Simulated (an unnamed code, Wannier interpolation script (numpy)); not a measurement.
## 1T MnSTe monolayer: anomalous Hall and Nernst conductivities from Wannier functions

Aim: the intrinsic anomalous Hall and Nernst conductivities of 1T MnSTe monolayer, and how far they are converged.

Main program and level: unnamed code; PBE, plane waves, spinors with spin–orbit coupling; Wannier interpolation.

This is a report of a sequence of runs, with most program output left out.

## 1. The structure

The cell holds 3 atoms: 1 Mn, 1 S and 1 Te. Cell: a = 3.574 Å, b = 3.574 Å, c = 15.970 Å, α = 90.0°, β = 90.0°, γ = 120.0°. own sheet built from covalent radii, 13 A of vacuum; start for a relaxation. Vacuum lies along c.

 

## 2. Coarse relaxation

The built sheet is only a guess, so atoms and in-plane cell are relaxed first, cheaply: no spin–orbit coupling and a coarse mesh. The height of the cell is held.

input.yaml reads:

```yaml
crystal:
  lattice:
    - [3.57406, 0.0, 0.0]
    - [-1.78703, 3.095227, 0.0]
    - [0.0, 0.0, 15.97]
  atoms:
    - { symbol: Mn, position: [0.0, 0.0, 0.51159625], spin: 4.0 }
    - { symbol: S, position: [0.33333333, 0.66666667, 0.58725376] }
    - { symbol: Te, position: [0.66666667, 0.33333333, 0.40114999] }
magnetization:
  spin_polarized: true
kpoints:
  mp_grid: { grid: [6, 6, 1] }
scf:
  occupations: { method: fermi_dirac, width: 0.05 }
  max_iter: 100
  lower_state_search: "off"
hamiltonian:
  xc: pbe
  pseudopotentials: { kind: paw, paw: { folder: soft_1 } }
relax:
  adjacent_minimum: "off"
  f_tol: 0.05
  max_steps: 40
  cell: { fix: [c, alpha, beta] }
```

Started as:

```bash
> dft run input.yaml --threads 4 --pin off --max-ram 10240MiB --backend cpu --events-out ev --progress --plain --runs-dir out
```

Wall time 7.6 s (4 threads of Intel Xeon Platinum 8488C (Sapphire Rapids), shared host); peak memory 0.49 GiB; 24 s of CPU time.

Relaxation path:

| step | energy less that of the first step (eV) | largest force component (eV/Å) | pressure (GPa) | volume (Å³) |
| --- | --- | --- | --- | --- |
| 1 | 0.0000 | 0.5679 | -0.94 | 176.67 |
| 2 | -0.0235 | 0.3793 | 0.09 | 177.46 |
| 3 | -0.0328 | 0.0614 | -0.12 | 175.78 |
| 4 | -0.0333 | 0.0059 | -0.02 | 175.16 |
| 5* | -0.0330 | 0.0060 | -0.01 | 175.16 |

Relaxation steps marked * repeat the geometry before them on a plane-wave basis chosen anew for their cell, so energy and pressure can jump there.

Forces are held to the 6 operations that the run works with; a distortion that breaks them can't arise in this run.

| cell as run | before | after | change |
| --- | --- | --- | --- |
| a (Å) | 3.574 | 3.559 | -0.4 % |
| b (Å) | 3.574 | 3.559 | -0.4 % |

The atoms that moved most (Å, along periodic axes as changes of fractional coordinates times the final cell, across vacuum about the mean position):

| atom | dx | dy | dz | length |
| --- | --- | --- | --- | --- |
| S2 | 0.000 | 0.000 | -0.062 | 0.062 |
| Te3 | 0.000 | 0.000 | 0.053 | 0.053 |
| Mn1 | 0.000 | 0.000 | 0.010 | 0.010 |

The relaxed structure:

```cif
data_structure
_symmetry_space_group_name_H-M 'P 1'
_symmetry_Int_Tables_number 1
_cell_length_a 3.5588
_cell_length_b 3.5588
_cell_length_c 15.9700
_cell_angle_alpha 90.000
_cell_angle_beta 90.000
_cell_angle_gamma 120.000
_cell_volume 175.16
loop_
_atom_site_label
_atom_site_type_symbol
_atom_site_fract_x
_atom_site_fract_y
_atom_site_fract_z
_atom_site_occupancy
Mn1 Mn 0.00000 0.00000 0.51221 1
S2 S 0.33333 0.66667 0.58334 1
Te3 Te 0.66667 0.33333 0.40445 1
```

## 3. Relaxation

A finer mesh and a tighter force limit carry the relaxation on; a new start also renews the basis for the changed cell.

input.yaml, the sections that differ from step 2:

```yaml
crystal:
  lattice:
    - [3.5588157758, 0.0, 0.0]
    - [-1.7794078879, 3.0820248692, 0.0]
    - [0.0, 0.0, 15.97]
  atoms:
    - { symbol: Mn, position: [0.0, 0.0, 0.5122128473], spin: 4.0 }
    - { symbol: S, position: [0.3333333333, 0.6666666667, 0.5833407141] }
    - { symbol: Te, position: [0.6666666667, 0.3333333333, 0.4044464386] }
kpoints:
  mp_grid: { grid: [8, 8, 1] }
relax:
  adjacent_minimum: "off"
  f_tol: 0.01
  max_steps: 60
  cell: { fix: [c, alpha, beta] }
# magnetization, scf, hamiltonian: as in step 2
```

Wall time 7.8 s (4 threads); peak memory 0.52 GiB.

Step by step:

| step | energy less that of the first step (eV) | largest force component (eV/Å) | pressure (GPa) | volume (Å³) |
| --- | --- | --- | --- | --- |
| 1 | 0.0000 | 0.1808 | 0.07 | 175.16 |
| 2 | -0.0011 | 0.1830 | -0.26 | 173.49 |
| 3 | -0.0038 | 0.0139 | -0.05 | 173.76 |
| 4 | -0.0039 | 0.0057 | -0.01 | 173.56 |
| 5* | -0.0035 | 0.0057 | -0.01 | 173.56 |

Relaxation steps marked * repeat the geometry before them on a plane-wave basis chosen anew for their cell, so energy and pressure can jump there.

Forces are held to the 6 operations that the run works with; a distortion that breaks them can't arise in this run.

| cell as run | before | after | change |
| --- | --- | --- | --- |
| a (Å) | 3.559 | 3.542 | -0.5 % |
| b (Å) | 3.559 | 3.542 | -0.5 % |

The atoms that moved most (Å, along periodic axes as changes of fractional coordinates times the final cell, across vacuum about the mean position):

| atom | dx | dy | dz | length |
| --- | --- | --- | --- | --- |
| Te3 | 0.000 | 0.000 | -0.025 | 0.025 |
| S2 | 0.000 | 0.000 | 0.017 | 0.017 |
| Mn1 | 0.000 | 0.000 | 0.008 | 0.008 |

The relaxed structure:

```xyz
3
Lattice="3.5425 0.0000 0.0000 -1.7712 3.0679 0.0000 0.0000 0.0000 15.9700" Properties=species:S:1:pos:R:3
Mn    0.0000    0.0000    8.1883
S     0.0000    2.0453    9.3330
Te    1.7712    1.0226    6.4337
```

The relaxations use PAW potentials, the runs below norm-conserving ones.

## 4. Self-consistent run

Anomalous and spin Hall currents need spin–orbit coupling here, so the states are spinors from the start. The run fixes the density and the energy scale for the windows of the Wannier step. With the coupling on, the direction of the moments lowers the symmetry and decides which components may be finite. A path through the zone is solved too, as a test for the model.

Starting order: parallel moments, majority spin along (0.00, 0.00, 1.00).

input.yaml reads:

```yaml
crystal:
  lattice:
    - [3.5424800614, 0.0, 0.0]
    - [-1.7712400307, 3.0678777256, 0.0]
    - [0.0, 0.0, 15.97]
  atoms:
    - { symbol: Mn, position: [0.0, 0.0, 0.5127326946], spin: 4.0, spin_axis: [0.0, 0.0, 1.0] }
    - { symbol: S, position: [0.3333333333, 0.6666666667, 0.5844070705] }
    - { symbol: Te, position: [0.6666666667, 0.3333333333, 0.4028602349] }
kpoints:
  mp_grid: { grid: [7, 7, 1] }
  band_path:
    path:
      - [0.0, 0.0, 0.0]
      - [0.5, 0.0, 0.0]
      - [0.3333333333, 0.3333333333, 0.0]
      - [0.0, 0.0, 0.0]
    npoints: 15
scf:
  occupations: { method: fermi_dirac, width: 0.05 }
  n_extra_bands: 11
  max_iter: 120
  lower_state_search: "off"
hamiltonian:
  xc: pbe
  pseudopotentials: { kind: nc_fr }
magnetization:
  noncollinear: true
  spin_orbit: true
basis:
  ecutwfc: 1040.0
output:
  write_bands: true
  eigenvalues: true
checkpoint:
  write: ck
```

The job ended after 64 s (4 threads; peak memory 2.4 GiB).

Read from the output:

* Fermi energy: 0.7748 eV
* magnetization: 3.055 μB

Spin moment about the atom, smooth weight 0.5 Å wide by atom:

| atom | x (μB) | y (μB) | z (μB) | size |
| --- | --- | --- | --- | --- |
| Mn1 | 0.00 | 0.00 | 2.89 | 2.89 |
| S2 | 0.00 | 0.00 | 0.08 | 0.08 |
| Te3 | 0.00 | 0.00 | -0.08 | 0.08 |

The run ends ferromagnetic, in the typed pattern.

The cutoff lies under the one recommended for these potentials, to save time; total energies need not be converged at it.

## 5. Topological invariants

The run restarts from the converged density, follows the filled states over planes of the zone, and reads parities where the symmetry of the state allows it.

input.yaml, the sections that differ from step 4:

```yaml
kpoints:
  mp_grid: { grid: [7, 7, 1] }
checkpoint:
  read: ck
output:
  topological_invariants: true
# crystal, scf, hamiltonian, magnetization, basis: as in step 4
```

Elapsed: 63 s, on 4 threads; peak memory 2.5 GiB; 3.8 min of CPU time.

Planes of the zone:

| normal | place | result |
| --- | --- | --- |
| b3 | centre | bands touch or are unresolved |

The lowest 37 bands and the next ones touch, or come too close for this mesh to tell, so no index of the whole zone is read.

## 6. Wannier functions

The dense sums are done on a tight-binding model made from this coarse mesh. The frozen window covers the Fermi energy, where the model has to be best; the outer window reaches high to give the trial orbitals states to project on.

Trial orbitals: Mn 4s, Mn 3d, S 3s, S 3p, Te 5s and Te 5p (28 spinor functions). The windows are counted from the Fermi energy of the run before: outer to 10.4 eV above it, frozen to 3.0 eV.

input.yaml, the sections that differ from step 5:

```yaml
checkpoint:
  read: ck
  post_process_only: true
output:
  wannier:
    kmesh: [5, 5, 1]
    projections:
      - { species: Mn, l: s, shell: 4 }
      - { species: Mn, l: d, shell: 3 }
      - { species: S, l: s, shell: 3 }
      - { species: S, l: p, shell: 3 }
      - { species: Te, l: s, shell: 5 }
      - { species: Te, l: p, shell: 5 }
    seedname: w
    disentanglement:
      window: [-13.25, 11.2]
      frozen_window: [-13.25, 3.77]
      conv_tol: 1.0e-07
      mix: 0.5
    minimise: true
    stability_check: false
    conv_tol: 1.0e-05
    max_iter: 1500
    write_tb: true
    ahc: { kmesh: [15, 15, 1], sigma_tolerance_s_per_cm: 10.0 }
# crystal, kpoints, scf, hamiltonian, magnetization, basis: as in step 5
```

The job ended after 54 s (4 threads; peak memory 2 GiB).

Numbers from this step:

```
gauge-invariant spread      : 32.28 Å²
total spread                : 39.88 Å²
line searches of the spread : 339
subspace iterations         : 644
```

w.ahc.toml

```text
mesh = [15, 15, 1]
sigma_tolerance_s_per_cm = 10.0
# the errors of sigma are of its sum over the zone: they say nothing of the Wannier model that is summed
dis_n_iter = 644
dis_converged = true
minimise_n_iter = 339
minimise_converged = true
minimise_end = "settled"
b_vectors_match_mmn = true
fermi_source = "both-meshes"

[[fermi]]
fermi_ev = 0.7371
sigma_source = "wannier-interpolation"
sigma_s_per_cm = [0.0067, 0.6892, -110.9309]

[fermi.scan]
fermi_ev = 0.7371
bz_sum = "stratified"
sigma_s_per_cm = [0.0067, 0.6892, -110.9309]
sigma_error_s_per_cm = [0.5668, 0.4206, 5.5201]
stratified_sigma_s_per_cm = [0.0067, 0.6892, -110.9309]
stratified_standard_error_s_per_cm = [0.5668, 0.4206, 5.5201]
near_crossing_error_s_per_cm = 4.7802
filled_states_min_max = [15, 20]
cells_refined = 0

[fermi.scan.terms_ang2]
omega_bar = [-0.0004, -0.0005, 0.0223]
d_a = [0.0004, -0.0043, -0.0036]
d_d = [0.0000, 0.0000, 0.7721]
```

The run warns that some states missed the solver's threshold; the test on the path below shows whether that reached the model.

## 7. Interpolation on dense meshes

The Berry curvature peaks sharply where spin–orbit coupling splits states near the Fermi energy, so the sum is repeated on finer meshes, and a temperature smooths the occupation step.

A script picks the subspace from the projections, lowers the spread by a short descent, and takes spin and orbital operators from the orthonormalised projections. Pairs of states closer than 0.02 eV are damped in the spin and orbital sums (the key broadening serves the optics alone). Meshes are rounded to multiples of the Wannier mesh, and the results are averaged over the point group, which imposes its zeros and equalities. The tops of the windows are set anew from the energies on the Wannier mesh. The cell holds 16.0 Å along the normal, vacuum included. Logs give S/cm of that cell; tables and results give the sheet's conductance, and components with a current or field along the normal have no meaning. The axis is that of the majority spin, which the programs print as a positive magnetization.

berry.in reads:

```
seed = w
model = projections
fermi_energy = 0.77482
temperature = 300
threads = 4
electrons = 19
moments = 0.000 0.000 2.888  -0.000 -0.000 0.084  -0.000 -0.000 -0.077
meshes = 55 55 1  115 115 1  170 170 1
reduce_mesh = true
outer_window = -13.25 11.12
frozen_window = -13.25 3.77
subspace_iterations = 15
spread_steps = 150
start = atomic
broadening = 0.1
plane = -0.5 -0.5 -0.0  1 0 0  0 1 0
plane_points = 61
node_window = 0.2
node_mesh = 14
tight_binding_limit = true
bands_file = bands.tsv
path = 0 0 0  0.5 0 -0  0.33333333 0.33333333 -0  0 0 0
check_window = 1.5
```

Started as:

```bash
> python berry.py berry.in
```

The job ended after 9.1 s (4 threads; peak memory 0.15 GiB; 24 s of CPU time).

Counting electrons on the dense mesh moves the Fermi energy by -127 meV from the typed one; the mesh and smearing of the self-consistent run and the miss of the model all enter. All sums of the script use the moved value.

The model follows the run's bands within 1.5 eV of the Fermi energy to 13 meV r.m.s. and 82 meV at worst, inside the 50 and 400 meV that were set as limits.

Wannier model against the run's bands. Electronic bands along the path, in eV, zero at the Fermi level of the self-consistent run; # counts the bands kept:

| point | #12 | #13 | #14 | #15 | #16 | #17 | #18 | #19 |
| --- | --- | --- | --- | --- | --- | --- | --- | --- |
| Γ | 0.02 | 0.07 | 0.17 | 0.37 | 0.51 | 0.90 | 1.07 | 1.83 |
| 0.47 of the way | -1.52 | -0.96 | -0.83 | -0.42 | 0.15 | 0.31 | 1.03 | 1.14 |
| M | -2.39 | -1.95 | -1.63 | -1.42 | 0.15 | 0.72 | 0.85 | 1.02 |
| 0.53 of the way | -2.46 | -2.27 | -2.20 | -1.55 | -0.04 | 0.46 | 0.81 | 0.91 |
| K | -2.49 | -2.29 | -2.08 | -1.83 | -0.42 | 0.70 | 0.73 | 0.86 |
| 0.53 of the way | -1.67 | -1.50 | -1.35 | -0.53 | 0.41 | 0.50 | 0.83 | 0.91 |
| Γ | 0.02 | 0.07 | 0.17 | 0.37 | 0.51 | 0.90 | 1.07 | 1.83 |

The same for DFT:

| point | #12 | #13 | #14 | #15 | #16 | #17 | #18 | #19 |
| --- | --- | --- | --- | --- | --- | --- | --- | --- |
| Γ | 0.02 | 0.07 | 0.17 | 0.37 | 0.51 | 0.90 | 1.07 | 1.83 |
| M | -2.38 | -1.92 | -1.63 | -1.43 | 0.16 | 0.71 | 0.85 | 1.02 |
| K | -2.50 | -2.30 | -2.10 | -1.81 | -0.44 | 0.70 | 0.72 | 0.85 |
| Γ | 0.02 | 0.07 | 0.17 | 0.37 | 0.51 | 0.90 | 1.07 | 1.83 |

On the meshes from coarse to fine the Hall conductance at 300 K reads -0.043, -0.045 and -0.044 e²/h. The value is small, and the last step changes it by about 9.1e-4.

On the meshes from coarse to fine the spin Hall component z:xy at 300 K reads 0.010, 0.018 and 0.019 (hbar/e) e²/h. The value is small, and the last step changes it by about 0.001.

T = 300 K, mesh [170, 170, 1]. Anomalous Hall conductivity, xy against shift of the Fermi energy, zero at the neutral filling:

| shift of the Fermi energy (eV) | anomalous Hall conductivity, xy (e²/h) |
| --- | --- |
| -1.50 | -0.434 |
| -1.35 | -0.174 |
| -1.20 | 0.019 |
| -1.05 | 0.225 |
| -0.95 | 0.212 |
| -0.80 | 0.174 |
| -0.65 | 0.184 |
| -0.50 | 0.149 |
| -0.35 | 0.073 |
| -0.20 | 0.521 |
| -0.05 | 0.128 |
| 0.00 | -0.044 |
| 0.05 | -0.23 |
| 0.20 | -0.467 |
| 0.35 | -0.772 |
| 0.50 | -0.232 |
| 0.65 | 0.366 |
| 0.80 | 0.545 |
| 0.95 | 0.898 |
| 1.05 | 0.382 |
| 1.20 | 0.751 |
| 1.35 | -0.046 |
| 1.50 | -0.634 |

T = 300 K, mesh [170, 170, 1]. Anomalous Nernst conductivity, xy against shift of the Fermi energy, zero at the neutral filling:

| shift of the Fermi energy (eV) | anomalous Nernst conductivity, xy (nA/K) |
| --- | --- |
| -1.50 | 1.34 |
| -1.40 | -1.56 |
| -1.35 | -2.09 |
| -1.25 | 0.091 |
| -1.20 | -0.398 |
| -1.10 | -0.248 |
| -1.00 | 0.038 |
| -0.95 | 0.072 |
| -0.85 | 0.065 |
| -0.75 | -0.008 |
| -0.70 | -0.032 |
| -0.60 | 0.01 |
| -0.55 | 0.104 |
| -0.45 | 0.371 |
| -0.35 | -0.763 |
| -0.30 | -1.19 |
| -0.20 | 0.152 |
| -0.10 | 0.861 |
| -0.05 | 0.942 |
| 0.00 | 1.01 |
| 0.05 | 1.07 |
| 0.10 | 0.902 |
| 0.20 | -0.439 |
| 0.30 | 0.947 |
| 0.35 | 1.42 |
| 0.45 | -1.79 |
| 0.55 | -0.712 |
| 0.60 | -1.61 |
| 0.70 | -0.516 |
| 0.75 | -0.147 |
| 0.85 | -0.54 |
| 0.95 | -0.072 |
| 1.00 | 1.82 |
| 1.10 | -0.495 |
| 1.20 | -1.69 |
| 1.25 | 0.439 |
| 1.35 | 2.62 |
| 1.40 | 1.88 |
| 1.50 | -0.573 |

Bands and moments of 0 K. Anomalous Nernst conductivity, xy against T:

| T (K) | anomalous Nernst conductivity, xy (nA/K) |
| --- | --- |
| 50 | 0.157 |
| 100 | 0.327 |
| 150 | 0.498 |
| 200 | 0.672 |
| 300 | 1.01 |
| 400 | 1.30 |
| 500 | 1.53 |

(Part 1 of 2 ends here.)

[Logs and program files are shortened in this print: banners, set-up blocks, solver, clock and traceback lines can be left out without a mark of their own.]

[Logs are printed without paths, hosts, clocks, repeated set-up lines and the standing remarks that a program may print on its own settings, such as how far it seeks lower states.]

[Hosts, paths, dates, database ids (printed as entryN), source tags and the programs' standing remarks are cut or masked in the printed files.]

[Where a cell is said to come from a database of computed structures, the database is the Materials Project.]

[Lattice constants of own cells that a recipe calls measured were typed without a cited source.]
